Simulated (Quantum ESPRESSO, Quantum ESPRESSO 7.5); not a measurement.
# Au(111), 5 layers: test of the smearing

Aim: how far one choice must go before the vacuum level and the energy of Au(111), 5 layers stand still, and what it costs.

Program: Quantum ESPRESSO 7.5. Level of theory: plane-wave DFT, PBE, GBRV ultrasoft pseudopotentials. Results are calculated unless marked as measured.

### Step 1. Starting point

The cell holds 5 atoms: 5 Au. Its edges and angles: a = 2.885 Å, b = 2.885 Å, c = 25.422 Å, α = 90.0°, β = 90.0°, γ = 60.0°. It derives from Au. Vacuum lies along c.

### Step 2. Self-consistent run: mv smearing, 0.01 Ry

The first run is the reference of the series.

File c0.in:

```
&control
  prefix = 'c0'
  outdir = './out'
  pseudo_dir = './pseudo'
  calculation = 'scf'
  tprnfor = .true.
/
&system
  ibrav = 0
  nat = 5
  ntyp = 1
  ecutwfc = 40
  ecutrho = 200
  occupations = 'smearing'
  smearing = 'mv'
  degauss = 0.01
  assume_isolated = 'esm'
  esm_bc = 'bc1'
/
&electrons
  conv_thr = 1e-07
  mixing_beta = 0.4
  electron_maxstep = 120
  mixing_mode = 'local-TF'
/
ATOMIC_SPECIES
  Au  196.9666  au_pbe_v1.uspp.F.UPF
CELL_PARAMETERS angstrom
  2.88499566724111 0.00000000000000 0.00000000000000
  1.44249783362056 2.49847953763884 0.00000000000000
  0.00000000000000 0.00000000000000 25.42235639317470
ATOMIC_POSITIONS crystal
  Au  0.666666666700 0.666666666700 -0.185316346122
  Au  0.000000000000 0.000000000000 -0.092658173061
  Au  0.333333333300 0.333333333300 0.000000000000
  Au  0.666666666700 0.666666666700 0.092658173061
  Au  0.000000000000 0.000000000000 0.185316346122
K_POINTS automatic
  12 12 1 0 0 0
```

Launch:

```sh
$ OMP_NUM_THREADS=1 mpirun -n 4 pw.x -nk 4 -in c0.in > c0.out
```

Output:

```text
Program PWSCF v.7.5 starts
[citation notice left out]

     Parallel version (MPI & OpenMP), running on       4 processor cores
     Number of MPI processes:                 4
     Threads/MPI process:                     1

     MPI processes distributed on     1 nodes
[...]
Current dimensions of program PWSCF are:
     Max number of different atomic species (ntypx) = 10
     Max number of k-points (npk) =  40000
     Max angular momentum in pseudopotentials (lmaxx) =  4
     Message from routine setup:
     using ibrav=0 with symmetry is DISCOURAGED, use correct ibrav instead

     K-points division:     npool     =       4
     Subspace diagonalization in iterative solution of the eigenvalue problem:
     a serial algorithm will be used

     G-vector sticks info
     --------------------
     sticks:   dense  smooth     PW     G-vecs:    dense   smooth      PW
     Sum         421     313    109                59221    41965    7887

     Using Slab Decomposition

     bravais-lattice index     =            0
     lattice parameter (alat)  =       5.4519  a.u.
     unit-cell volume          =    1236.6117 (a.u.)^3
     number of atoms/cell      =            5
     number of atomic types    =            1
     number of electrons       =        55.00
     number of Kohn-Sham states=           34
     kinetic-energy cutoff     =      40.0000  Ry
     charge density cutoff     =     200.0000  Ry
     scf convergence threshold =      1.0E-07
     mixing beta               =       0.4000
     number of iterations used =            8  local-TF  mixing
     Exchange-correlation= SLA  PW   PBE  PBE
                           (   1   4   3   4   0   0   0)

     Effective Screening Medium Method
     =================================
     Boundary Conditions: Vacuum-Slab-Vacuum
     total charge in unit cell        =   0.0000
     grid points for fit at edges     =        4

     celldm(1)=   5.451852  celldm(2)=   0.000000  celldm(3)=   0.000000
     celldm(4)=   0.000000  celldm(5)=   0.000000  celldm(6)=   0.000000

     crystal axes: (cart. coord. in units of alat)
               a(1) = (   1.000000   0.000000   0.000000 )
               a(2) = (   0.500000   0.866025   0.000000 )
               a(3) = (   0.000000   0.000000   8.811922 )

     reciprocal axes: (cart. coord. in units 2 pi/alat)
               b(1) = (  1.000000 -0.577350  0.000000 )
               b(2) = (  0.000000  1.154701  0.000000 )
               b(3) = (  0.000000  0.000000  0.113483 )

     PseudoPot. # 1 for Au read from file:
     ./pseudo/au_pbe_v1.uspp.F.UPF
     Pseudo is Ultrasoft + core correction, Zval = 11.0
     Generated by new atomic code, or converted to UPF format
     Using radial grid of  985 points,  7 beta functions with:
                l(1) =   0
                l(2) =   0
                l(3) =   1
                l(4) =   1
                l(5) =   2
                l(6) =   2
                l(7) =   3
     Q(r) pseudized with  6 coefficients,  rinner =    1.900   1.900   1.900
                                                       1.900   1.900   1.900
                                                       1.900

     atomic species   valence    mass     pseudopotential
     Au               11.00   196.96660     Au( 1.00)

     12 Sym. Ops., with inversion, found ( 6 have fractional translation)

   Cartesian axes

     site n.     atom                  positions (alat units)
         1        Au     tau(   1) = (   1.0000000   0.5773503  -1.6329932  )
         2        Au     tau(   2) = (   0.0000000   0.0000000  -0.8164966  )
         3        Au     tau(   3) = (   0.5000000   0.2886751   0.0000000  )
         4        Au     tau(   4) = (   1.0000000   0.5773503   0.8164966  )
         5        Au     tau(   5) = (   0.0000000   0.0000000   1.6329932  )

     number of k points=    19  Marzari-Vanderbilt smearing, width (Ry)=  0.0100
                       cart. coord. in units 2pi/alat
        k(    1) = (   0.0000000   0.0000000   0.0000000), wk =   0.0138889
        k(    2) = (   0.0000000   0.0962250   0.0000000), wk =   0.0833333
        k(    3) = (   0.0000000   0.1924501   0.0000000), wk =   0.0833333
        k(    4) = (   0.0000000   0.2886751   0.0000000), wk =   0.0833333
        k(    5) = (   0.0000000   0.3849002   0.0000000), wk =   0.0833333
        k(    6) = (   0.0000000   0.4811252   0.0000000), wk =   0.0833333
        k(    7) = (   0.0000000  -0.5773503   0.0000000), wk =   0.0416667
        k(    8) = (   0.0833333   0.1443376   0.0000000), wk =   0.0833333
        k(    9) = (   0.0833333   0.2405626   0.0000000), wk =   0.1666667
        k(   10) = (   0.0833333   0.3367877   0.0000000), wk =   0.1666667
[...]
k(   19) = (   0.3333333  -0.5773503   0.0000000), wk =   0.0277778

     Dense  grid:    59221 G-vectors     FFT dimensions: (  27,  27, 225)

     Smooth grid:    41965 G-vectors     FFT dimensions: (  24,  24, 200)

     Estimated max dynamical RAM per process >     147.34 MB

     Estimated total dynamical RAM >     545.99 MB

     Check: negative core charge=   -0.000007

     Initial potential from superposition of free atoms

     starting charge      54.9994, renormalised to      55.0000

     negative rho (up, down):  5.607E-05 0.000E+00
     Starting wfcs are   45 randomized atomic wfcs

     total cpu time spent up to now is        1.2 secs

     per-process dynamical memory:    59.0 Mb

     Self-consistent Calculation

     iteration #  1     ecut=    40.00 Ry     beta= 0.40
     Davidson diagonalization with overlap
     ethr =  1.00E-02,  avg # of iterations =  7.5

     Threshold (ethr) on eigenvalues was too large:
     Diagonalizing with lowered threshold

     Davidson diagonalization with overlap
     c_bands:  1 eigenvalues not converged
     c_bands:  1 eigenvalues not converged
     ethr =  4.28E-04,  avg # of iterations =  6.4

     negative rho (up, down):  2.210E-03 0.000E+00

     total cpu time spent up to now is        6.3 secs

     total energy              =    -574.87687662 Ry
     estimated scf accuracy    <       0.26440885 Ry

     iteration #  2     ecut=    40.00 Ry     beta= 0.40
[...]
negative rho (up, down):  8.031E-03 0.000E+00

[...]
total energy              =    -574.83877633 Ry
     estimated scf accuracy    <       0.11097113 Ry

     iteration #  3     ecut=    40.00 Ry     beta= 0.40
[...]
c_bands:  2 eigenvalues not converged
     c_bands:  2 eigenvalues not converged
[...]
c_bands:  4 eigenvalues not converged
[...]
negative rho (up, down):  7.252E-03 0.000E+00

[...]
total energy              =    -574.88731734 Ry
     estimated scf accuracy    <       0.00316164 Ry

     iteration #  5     ecut=    40.00 Ry     beta= 0.40
[...]
c_bands:  3 eigenvalues not converged
     c_bands:  2 eigenvalues not converged
[...]
negative rho (up, down):  5.180E-03 0.000E+00

[...]
total energy              =    -574.88673882 Ry
     estimated scf accuracy    <       0.00203321 Ry

     iteration #  6     ecut=    40.00 Ry     beta= 0.40
[...]
negative rho (up, down):  3.926E-03 0.000E+00

[...]
total energy              =    -574.88680433 Ry
     estimated scf accuracy    <       0.00035810 Ry

     iteration #  7     ecut=    40.00 Ry     beta= 0.40
[...]
negative rho (up, down):  3.810E-03 0.000E+00

[...]
total energy              =    -574.88728257 Ry
     estimated scf accuracy    <       0.00015829 Ry

     iteration #  8     ecut=    40.00 Ry     beta= 0.40
[...]
negative rho (up, down):  2.854E-03 0.000E+00

[...]
total energy              =    -574.88747815 Ry
     estimated scf accuracy    <       0.00012268 Ry

     iteration #  9     ecut=    40.00 Ry     beta= 0.40
[...]
negative rho (up, down):  1.186E-03 0.000E+00

[...]
total energy              =    -574.88782861 Ry
     estimated scf accuracy    <       0.00004430 Ry

     iteration # 10     ecut=    40.00 Ry     beta= 0.40
[...]
negative rho (up, down):  1.269E-03 0.000E+00

[...]
total energy              =    -574.88778147 Ry
     estimated scf accuracy    <       0.00014043 Ry

     iteration # 11     ecut=    40.00 Ry     beta= 0.40
[...]
negative rho (up, down):  7.164E-04 0.000E+00

[...]
total energy              =    -574.88800046 Ry
     estimated scf accuracy    <       0.00004054 Ry

     iteration # 12     ecut=    40.00 Ry     beta= 0.40
[...]
negative rho (up, down):  9.935E-05 0.000E+00

[...]
total energy              =    -574.88829239 Ry
     estimated scf accuracy    <       0.00008590 Ry

     iteration # 13     ecut=    40.00 Ry     beta= 0.40
[...]
negative rho (up, down):  5.069E-05 0.000E+00

[...]
total energy              =    -574.88833675 Ry
     estimated scf accuracy    <       0.00009568 Ry

     iteration # 14     ecut=    40.00 Ry     beta= 0.40
[...]
negative rho (up, down):  4.867E-05 0.000E+00

[...]
total energy              =    -574.88834553 Ry
     estimated scf accuracy    <       0.00000537 Ry

     iteration # 15     ecut=    40.00 Ry     beta= 0.40
[...]
c_bands:  1 eigenvalues not converged
[...]
negative rho (up, down):  7.508E-05 0.000E+00

[...]
total energy              =    -574.88829801 Ry
     estimated scf accuracy    <       0.00000135 Ry

     iteration # 16     ecut=    40.00 Ry     beta= 0.40
[...]
negative rho (up, down):  5.639E-05 0.000E+00

[...]
total energy              =    -574.88830817 Ry
     estimated scf accuracy    <       0.00000146 Ry

     iteration # 17     ecut=    40.00 Ry     beta= 0.40
[...]
negative rho (up, down):  7.890E-05 0.000E+00

[...]
total energy              =    -574.88828608 Ry
     estimated scf accuracy    <       0.00000067 Ry

     iteration # 18     ecut=    40.00 Ry     beta= 0.40
[...]
negative rho (up, down):  8.734E-05 0.000E+00

[...]
End of self-consistent calculation

          k = 0.0000 0.0000 0.0000 (  5401 PWs)   bands (ev):

   -14.6738 -13.8446 -12.8227 -12.3077 -12.2800  -9.8848  -9.8243  -9.7856
    -9.7856  -9.6804  -9.6804  -9.6298  -9.6298  -9.4602  -9.2832  -9.2832
    -9.2484  -9.2484  -8.3520  -8.2888  -8.2888  -8.1839  -8.1839  -7.8098
    -7.8098  -7.3625  -7.3625  -7.1206  -7.1206  -6.0919  -5.1340  -1.1626
    -0.6134  -0.4450

          k = 0.0000 0.0962 0.0000 (  5377 PWs)   bands (ev):

   -14.4614 -13.6375 -12.6177 -12.1231 -12.0813 -10.0320  -9.9814  -9.8757
    -9.6884  -9.6577  -9.6437  -9.5819  -9.5173  -9.4937  -9.3223  -9.2684
    -9.1736  -9.1175  -8.7885  -8.4178  -8.4014  -8.1521  -8.1193  -7.8081
    -7.7506  -7.6009  -7.3604  -7.1106  -7.0970  -5.6346  -4.4970  -1.0196
    -0.4458  -0.3333

          k = 0.0000 0.1925 0.0000 (  5343 PWs)   bands (ev):

   -13.8621 -13.0723 -12.0878 -11.6570 -11.5671 -10.4218 -10.1792 -10.1073
    -9.9505  -9.7303  -9.5413  -9.4149  -9.4100  -9.3015  -9.2551  -9.1622
    -9.1109  -8.9483  -8.7492  -8.6732  -8.4457  -8.3554  -8.1334  -8.0777
    -7.8081  -7.5635  -7.3594  -7.0859  -6.5031  -4.8331  -3.2225  -0.6039
     0.0328   0.0701

          k = 0.0000 0.2887 0.0000 (  5292 PWs)   bands (ev):

   -13.0327 -12.3841 -11.6533 -11.3134 -11.0990 -10.8210 -10.4476 -10.2001
   -10.1057  -9.7179  -9.5597  -9.3975  -9.3560  -9.2405  -8.9535  -8.9207
    -8.9029  -8.7269  -8.5326  -8.4565  -8.2354  -8.0761  -8.0685  -7.9253
    -7.7581  -7.3614  -7.2208  -7.0561  -5.8314  -4.0161  -1.7823   0.0810
     0.7557   0.9184

          k = 0.0000 0.3849 0.0000 (  5282 PWs)   bands (ev):

   -12.3811 -11.9629 -11.6932 -11.4206 -11.2134 -11.0786 -10.7797 -10.1515
    -9.8790  -9.6264  -9.4800  -9.4024  -9.3600  -8.9768  -8.7190  -8.3534
    -8.2453  -8.1918  -7.9433  -7.7941  -7.7481  -7.6744  -7.5805  -7.4518
    -7.4110  -7.2848  -7.0121  -6.7107  -5.0184  -3.1151  -0.4956   1.0711
     1.4849   1.7790

          k = 0.0000 0.4811 0.0000 (  5238 PWs)   bands (ev):

   -12.2141 -11.9522 -11.7552 -11.6236 -11.3857 -11.2185 -11.0096 -10.2421
    -9.8947  -9.7993  -9.5991  -9.1692  -9.0515  -8.8424  -8.2923  -8.1222
    -7.6778  -7.6209  -7.2986  -7.2485  -7.2413  -7.1668  -7.0033  -6.8671
    -6.8263  -6.6882  -6.1502  -5.5252  -3.8748  -1.9773  -1.4584  -0.7652
     0.1567   1.3044

[...]
the Fermi energy is    -5.2126 ev

!    total energy              =    -574.88827942 Ry
     estimated scf accuracy    <       0.00000004 Ry
     smearing contrib. (-TS)   =      -0.00019781 Ry
     internal energy E=F+TS    =    -574.88808161 Ry

     The total energy is F=E-TS. E is the sum of the following terms:
     one-electron contribution =   10873.91127188 Ry
     hartree contribution      =   -5409.57217077 Ry
     xc contribution           =    -311.22798800 Ry
     ewald contribution        =   -5727.99919472 Ry

     convergence has been achieved in  18 iterations

     negative rho (up, down):  8.734E-05 0.000E+00

     Forces acting on atoms (cartesian axes, Ry/au):

     atom    1 type  1   force =     0.00000000   -0.00000000   -0.01885103
     atom    2 type  1   force =    -0.00000000    0.00000000    0.00618794
     atom    3 type  1   force =     0.00000000   -0.00000000    0.00000000
     atom    4 type  1   force =     0.00000000   -0.00000000   -0.00618794
     atom    5 type  1   force =     0.00000000    0.00000000    0.01885103

     Total force =     0.028059     Total SCF correction =     0.001278

[...]
=------------------------------------------------------------------------------=
   JOB DONE.
=------------------------------------------------------------------------------=
[...]
```

Run time: 63 s. Hardware: 4 MPI ranks of Arm Neoverse V2, shared host; peak memory 0.7 GiB; 4.2 min of CPU time.

This step gave:

```
free energy                                                    : -7821.7535 eV
Fermi energy                                                   : -5.213 eV
vacuum line at the lower end of the cell, over the Fermi level : 5.213 eV
vacuum line at the upper end of the cell, over the Fermi level : 5.213 eV
```

The potential energy, planar mean oscillates, so the rows of the table below give means over windows of 1.19 Å about each position, cut where the curve ends. Its maxima inside the range that stand out by 2 % of the span (Å: eV): -4.8: -1.78, -3.5: 0.456, -2.4: -2.11, -1.1: 0.385, 0.0: -2.00, 1.1: 0.385, 2.4: -2.11, 3.5: 0.456, 4.8: -1.78. Its minima: -5.1: -2.46, -4.3: -2.63, -2.8: -2.96, -1.9: -2.94, -0.5: -2.88, 0.5: -2.88, 1.9: -2.94, 2.8: -2.96, 4.3: -2.63, 5.1: -2.46.

Electrostatic potential energy of an electron; zero at the Fermi level. Table of potential energy, planar mean by z; means over each step:

| z (Å) | potential energy, planar mean (eV) |
| --- | --- |
| -12.05 | 5.21 |
| -10.87 | 5.21 |
| -9.68 | 5.21 |
| -8.49 | 5.21 |
| -7.30 | 5.14 |
| -6.11 | 3.23 |
| -4.92 | -2.02 |
| -3.73 | -0.951 |
| -2.54 | -2.50 |
| -1.35 | -1.06 |
| -0.16 | -2.43 |
| 1.03 | -1.03 |
| 2.22 | -2.53 |
| 3.41 | -0.977 |
| 4.60 | -2.21 |
| 5.79 | 1.56 |
| 6.98 | 5.04 |
| 8.17 | 5.21 |
| 9.36 | 5.21 |
| 10.55 | 5.21 |
| 11.74 | 5.21 |

The program's own clock; routines nest. Time by routine:

| routine | wall time (s) | calls |
| --- | --- | --- |
| PWSCF | 62.77 | 1 |
| electrons | 61.12 | 1 |
| c_bands | 47.78 | 19 |
| cegterg | 40.66 | 95 |
| h_psi | 27.78 | 844 |
| fftw | 20.74 | 28362 |
| vloc_psi | 20.55 | 844 |
| sum_band | 5.61 | 19 |
| mix_rho | 4.91 | 19 |
| calbec | 4.53 | 959 |
| add_vuspsi | 3.6 | 844 |
| s_psi | 3.55 | 844 |
| h_psi:calbec | 3.53 | 844 |
| ffts | 2.97 | 2061 |

The vacuum levels are read from the outermost 0.7 Å of the cell on either side.

The run needed 18 iterations to bring the estimated error under 1e-07 Ry; the largest force on any atom, held or free, is 0.48 eV/Å.

Inside the slab this potential holds the local part of the pseudopotentials, which can be repulsive at the nuclei; only its value in the vacuum has a meaning of its own.

### Step 3. SCF with pw.x: mv smearing, 0.02 Ry

c1.in is the input of step 2 with these lines changed:

```diff
@@ -1,3 +1,3 @@
 &control
-  prefix = 'c0'
+  prefix = 'c1'
   outdir = './out'
@@ -15,3 +15,3 @@
   smearing = 'mv'
-  degauss = 0.01
+  degauss = 0.02
   assume_isolated = 'esm'
```

Launch:

```sh
$ OMP_NUM_THREADS=1 mpirun -n 4 pw.x -nk 4 -in c1.in > c1.out
```

Output:

```text
[banner, memory and clock lines left out]
Program PWSCF v.7.5 starts
[...]
Message from routine setup:
[...]
number of electrons       =        55.00
     number of Kohn-Sham states=           34
     kinetic-energy cutoff     =      40.0000  Ry
     charge density cutoff     =     200.0000  Ry
[...]
number of k points=    19  Marzari-Vanderbilt smearing, width (Ry)=  0.0200
[...]
Dense  grid:    59221 G-vectors     FFT dimensions: (  27,  27, 225)
[...]
negative rho (up, down):  5.607E-05 0.000E+00
     Starting wfcs are   45 randomized atomic wfcs
[...]
negative rho (up, down):  2.195E-03 0.000E+00
[...]
estimated scf accuracy    <       0.26136965 Ry
[...]
negative rho (up, down):  8.355E-03 0.000E+00
[...]
estimated scf accuracy    <       0.11258584 Ry
[...]
negative rho (up, down):  8.121E-03 0.000E+00
[...]
estimated scf accuracy    <       0.00207213 Ry
[...]
negative rho (up, down):  7.619E-03 0.000E+00
[...]
estimated scf accuracy    <       0.00348660 Ry
[...]
negative rho (up, down):  5.473E-03 0.000E+00
[...]
estimated scf accuracy    <       0.00229475 Ry
[...]
negative rho (up, down):  4.094E-03 0.000E+00
[...]
estimated scf accuracy    <       0.00043264 Ry
[...]
negative rho (up, down):  3.977E-03 0.000E+00
[...]
estimated scf accuracy    <       0.00021972 Ry
[...]
negative rho (up, down):  2.680E-03 0.000E+00
[...]
estimated scf accuracy    <       0.00014655 Ry
[...]
negative rho (up, down):  1.518E-03 0.000E+00
[...]
estimated scf accuracy    <       0.00004271 Ry
[...]
negative rho (up, down):  1.037E-03 0.000E+00
[...]
estimated scf accuracy    <       0.00002791 Ry
[...]
negative rho (up, down):  3.073E-04 0.000E+00
[...]
estimated scf accuracy    <       0.00010827 Ry
[...]
negative rho (up, down):  3.657E-05 0.000E+00
[...]
estimated scf accuracy    <       0.00008645 Ry
[...]
negative rho (up, down):  6.055E-05 0.000E+00
[...]
estimated scf accuracy    <       0.00000169 Ry
[...]
negative rho (up, down):  6.437E-05 0.000E+00
[...]
estimated scf accuracy    <       0.00000055 Ry
[...]
negative rho (up, down):  7.889E-05 0.000E+00
[...]
estimated scf accuracy    <       0.00000442 Ry
[...]
negative rho (up, down):  7.785E-05 0.000E+00
[...]
estimated scf accuracy    <       0.00000038 Ry
[...]
negative rho (up, down):  7.355E-05 0.000E+00
[...]
estimated scf accuracy    <       0.00000032 Ry
[...]
negative rho (up, down):  7.340E-05 0.000E+00
[...]
estimated scf accuracy    <       0.00000015 Ry
[...]
negative rho (up, down):  8.473E-05 0.000E+00
[...]
estimated scf accuracy    <       0.00000015 Ry
[...]
negative rho (up, down):  8.646E-05 0.000E+00
[...]
the Fermi energy is    -5.2054 ev
!    total energy              =    -574.88850682 Ry
     estimated scf accuracy    <       0.00000008 Ry
     smearing contrib. (-TS)   =      -0.00043175 Ry
     internal energy E=F+TS    =    -574.88807507 Ry
[...]
one-electron contribution =   10874.04372198 Ry
     hartree contribution      =   -5409.70484976 Ry
     xc contribution           =    -311.22775257 Ry
     ewald contribution        =   -5727.99919472 Ry
     convergence has been achieved in  20 iterations
     negative rho (up, down):  8.646E-05 0.000E+00
[...]
Total force =     0.028003     Total SCF correction =     0.001208
[...]
```

Elapsed: 74 s, on 4 MPI ranks; peak memory 0.67 GiB; 4.9 min of CPU time.

Numbers from this step:

* free energy: -7821.7566 eV
* Fermi energy: -5.205 eV
* vacuum line at the lower end of the cell, over the Fermi level: 5.205 eV
* vacuum line at the upper end of the cell, over the Fermi level: 5.205 eV

The program's own clock; routines nest. Time by routine:

| routine | wall time (s) | calls |
| --- | --- | --- |
| PWSCF | 73.43 | 1 |
| electrons | 71.78 | 1 |
| c_bands | 56.44 | 21 |
| cegterg | 48.94 | 105 |
| h_psi | 33.16 | 912 |
| fftw | 24.66 | 33006 |
| vloc_psi | 24.56 | 912 |
| sum_band | 6.42 | 21 |
| mix_rho | 5.74 | 21 |
| calbec | 5.35 | 1037 |
| add_vuspsi | 4.28 | 912 |
| s_psi | 4.25 | 912 |
| h_psi:calbec | 4.21 | 912 |
| ffts | 3.46 | 2315 |

Counted from each run's own zero (the Fermi level), the vacuum level differs from the first run's by -7 meV.

(Part 1 of 3 ends here.)

[Logs are printed without paths, hosts, clocks, repeated set-up lines and the standing remarks that a program may print on its own settings, such as how far it seeks lower states.]

[Hosts, paths, dates, database ids (printed as entryN), source tags and the programs' standing remarks are cut or masked in the printed files.]

[Maps of the electrostatic potential energy from the unnamed code leave out the sawtooth potential of an applied field or a dipole correction, so their vacuum need not be flat; planar profiles and work functions include it.]
